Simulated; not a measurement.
# W2CO2 monolayer: phonons and vibrational spectra, part 2 of 2

The cell of W2CO2 monolayer is at rest. What are its phonons? After the zone centre comes a 4×4×1 q mesh on a 20×20×1 k mesh.

DFT PBE, scalar-relativistic, plane waves, PAW.

So far. Step 2 (Modes at Γ): Before it was imposed, the acoustic sum rule was missed by 3.0e-5 eV/Å². Small misses are needed for a sound result but don't prove that mesh and cutoff are converged. The lowest optical mode is real, 119 cm⁻¹.

### Step 3. The dispersion (continued)

Interpolated from a 4×4×1 q mesh. Phonon branches along the path, in cm⁻¹:

```tsv
point	branch 1	branch 2	branch 3	branch 4	branch 12	branch 13	branch 14	branch 15
Γ	0	0	0	129	533	636	777	777
halfway	-65	-52	67	105	504	645	778	781
M	-90	-82	92	118	477	648	763	770
halfway	-107	-84	72	122	470	641	767	779
K	-80	-80	-69	136	465	634	778	778
halfway	-110	49	52	101	490	645	774	786
Γ	0	0	0	129	533	636	777	777
```

Tetrahedra on a 24×24×1 mesh, mean over bins of 10 cm-1. Interpolated from a 4×4×1 q mesh. Phonon density of states against wavenumber; read off at these points:

```tsv
wavenumber (cm⁻¹)	phonon density of states (1/cm⁻¹/cell)
-135	0.00234
-115	0.0158
-85	0.0214
-65	0.0181
-35	0.0107
-15	0.00694
15	0.00558
35	0.0071
65	0.0242
85	0.0177
115	0.0637
135	0.0266
165	0
185	0.028
215	0.0026
235	0
265	0
285	0
315	0.0426
335	0.0401
355	0.0756
365	0.0447
385	0.0598
415	0
435	0
465	0.0393
475	0.0705
485	0.0330
515	0.0156
535	7.0e-4
565	0
585	0
615	0
635	0.0206
645	0.0794
665	0
685	0
715	0
735	0
765	0.0483
775	0.0851
785	0.0667
```

The partial phonon density of states has structure finer than the step of the table below, so its rows give means over 25 cm⁻¹, whole bins alone (the curve runs from -143 to 821 cm⁻¹). Peaks (cm⁻¹: height): C 645.3: 0.0462, 778.7: 0.0757; O 354.3: 0.0617, 384.6: 0.0454, 475.5: 0.0533; W -76.1: 0.0202, 117.9: 0.0596, 196.7: 0.0380.

Phonopy on the run's constants, 21x21x1 mesh, Gaussian sigma 6.9 cm-1. Interpolated from a 4×4×1 q mesh. Partial phonon density of states against wavenumber; means over each step; values in 1/cm⁻¹/cell:

```tsv
wavenumber (cm⁻¹)	C	O	W
-125	4.9e-4	8.1e-4	0.00895
-100	7.2e-4	9.6e-4	0.0141
-75	9.3e-4	9.1e-4	0.0189
-50	5.9e-4	6.7e-4	0.0139
-25	3.1e-4	5.2e-4	0.00804
0	1.3e-4	2.9e-4	0.00367
25	2.3e-4	4.4e-4	0.00670
50	3.7e-4	6.2e-4	0.0119
75	3.6e-4	5.4e-4	0.0192
100	9.5e-5	6.1e-4	0.0300
125	1.3e-4	0.00103	0.0459
150	1.9e-5	8.9e-5	0.00625
175	2.4e-6	2.6e-4	0.00873
200	7.3e-6	0.00115	0.0277
225	0	1.1e-4	0.00205
250	0	0	1.6e-6
275	0	2.4e-6	0
300	2.5e-4	0.00701	4.2e-4
325	6.9e-4	0.0370	0.00168
350	2.9e-4	0.0502	0.00108
375	3.5e-4	0.0418	6.2e-4
400	2.4e-4	0.0180	2.2e-4
425	9.6e-7	8.0e-5	4.8e-7
450	2.9e-5	0.00567	4.8e-4
475	2.4e-4	0.0426	0.00358
500	2.3e-4	0.0189	0.00158
525	1.5e-4	0.00585	5.1e-4
550	9.4e-7	1.5e-4	1.2e-5
575	0	0	0
600	5.8e-6	0	0
625	0.00927	5.1e-4	3.2e-4
650	0.0271	0.00148	9.0e-4
675	3.8e-4	1.9e-5	1.3e-5
700	0	0	0
725	2.1e-6	0	0
750	0.00766	1.4e-4	1.9e-4
775	0.0583	0.00117	0.00158
800	0.0104	2.4e-4	3.0e-4
```

Symmetry leaves 4 wavevectors to solve. The lowest mode among them, the acoustic zeros apart, lies at q = (0.25, 0.25, 0) and is imaginary, 131.8i cm⁻¹, so the energy falls along it.

### Step 4. Another isotope, element C, natural mass 12.011 amu

An isotope changes the mass and not the force constants, so no new electronic calculation is needed; the shifts show which modes move this element.

The same force constants with the mass of C changed from 12.011 to 13.003 u (phonopy, no LO-TO term). Both lists are sorted by frequency; levels can cross, so a row need not hold one and the same mode. Modes under 3 cm⁻¹ are left out. Isotope shifts, by row, the first 40 of 57 rows:

```tsv
q	rank	natural mass (cm⁻¹)	changed mass (cm⁻¹)
0 0 0	4	129.3	129.3
0 0 0	5	129.3	129.3
0 0 0	6	218.5	218.5
0 0 0	7	315.4	315.4
0 0 0	8	315.4	315.4
0 0 0	9	348.3	348.3
0 0 0	10	348.3	348.3
0 0 0	11	516.8	514.8
0 0 0	12	533	533
0 0 0	13	636	614.4
0 0 0	14	777.4	748.1
0 0 0	15	777.4	748.1
0 0.25 0	1	-65.07	-64.98
0 0.25 0	2	-52.5	-52.43
0 0.25 0	3	66.67	66.58
0 0.25 0	4	104.6	104.6
0 0.25 0	5	116.2	116.2
0 0.25 0	6	185.9	185.9
0 0.25 0	7	316.5	316
0 0.25 0	8	328.8	328.7
0 0.25 0	9	353.6	353.6
0 0.25 0	10	387.6	387.5
0 0.25 0	11	485.1	484.8
0 0.25 0	12	504.4	504.3
0 0.25 0	13	645.5	622.6
0 0.25 0	14	778.3	749.2
0 0.25 0	15	781.1	752.3
0 -0.5 0	1	-89.64	-89.42
0 -0.5 0	2	-81.52	-81.39
0 -0.5 0	3	91.5	91.5
0 -0.5 0	4	118.2	118.2
0 -0.5 0	5	124.4	124.4
0 -0.5 0	6	202.9	202.9
0 -0.5 0	7	337	337
0 -0.5 0	8	344.7	344.7
0 -0.5 0	9	384.5	384.2
0 -0.5 0	10	390.3	390.3
0 -0.5 0	11	469.2	469
0 -0.5 0	12	476.6	476.6
0 -0.5 0	13	647.6	624.1
```

A mode of this element alone would shift by -3.89 %. The highest zone-centre frequency without the field goes from 777.4 to 748.1 cm⁻¹ (-3.8 %). The product of the frequency ratios over all optical modes at Γ is 0.891; the product rule, (m/m′)^(3k/2) (M′/M)^(3/2) with k = 1 such atoms and M the mass of the cell, gives 0.891.

### Step 5. Another isotope, element O, natural mass 15.999 amu

The same for O, from 16.00 to 18.00 u.

A mode of this element alone would shift by -5.72 %. The highest zone-centre frequency without the field goes from 777.4 to 776.9 cm⁻¹ (-0.1 %). The product of the frequency ratios over all optical modes at Γ is 0.713; the product rule, (m/m′)^(3k/2) (M′/M)^(3/2) with k = 2 such atoms and M the mass of the cell, gives 0.713.

### Step 6. Another isotope, element W, natural mass 183.84 amu

The same for W, from 183.84 to 185.95 u.

A mode of this element alone would shift by -0.57 %. The highest zone-centre frequency without the field goes from 777.4 to 777.3 cm⁻¹ (-0.0 %). The product of the frequency ratios over all optical modes at Γ is 0.981; the product rule, (m/m′)^(3k/2) (M′/M)^(3/2) with k = 2 such atoms and M the mass of the cell, gives 0.981.

### Step 7. What came out

```
space group (within 0.01 Å)                             : P-3m1
area per atom                                           : 1.68 Å²
electronic character                                    : no gap on this mesh
highest optical mode at the zone centre (no LO-TO term) : 777 cm⁻¹
lowest optical zone-centre mode                         : 119 cm⁻¹
lowest mode on the q mesh (acoustic modes at Γ apart)   : -132 cm⁻¹
highest frequency on the path or at a solved wavevector : 788 cm⁻¹
imaginary modes on the 4×4×1 q mesh                     : yes
```

Modes are clearly imaginary (beyond 10i cm⁻¹) at 3 of the 4 irreducible wavevectors, most at q = (0.25, 0.25, 0) (131.8i cm⁻¹), so this structure is not a minimum of the energy. The optical modes at Γ span 119 to 777 cm⁻¹. The highest mode in this list at Γ, 776.8 cm⁻¹, is mostly motion of C (97 % of the kinetic energy). With no gap, or one that is small against the smearing, the frequencies hang on the k mesh and the smearing, most of all near Kohn anomalies. In a sheet or slab the interpolated bending branch near Γ is rough, since the rotational sum rule isn't imposed. Spin-orbit coupling is left out, which can matter for the heavy elements here. The starting cell was built on a prototype and not taken from a measurement. These are harmonic frequencies at zero temperature: anharmonic shifts, linewidths and thermal expansion are left out.

Measured cost: 15 min on 8 threads of Arm Neoverse V2, shared host (DFPT phonons, PBE, W2CO2, 5 atoms, k-mesh 20×20×1, cutoff 420 eV, q-mesh 4×4×1).

[Logs are printed without paths, hosts, clocks, repeated set-up lines and the standing remarks that a program may print on its own settings, such as how far it seeks lower states.]

[Hosts, paths, dates, database ids (printed as entryN), source tags and the programs' standing remarks are cut or masked in the printed files.]
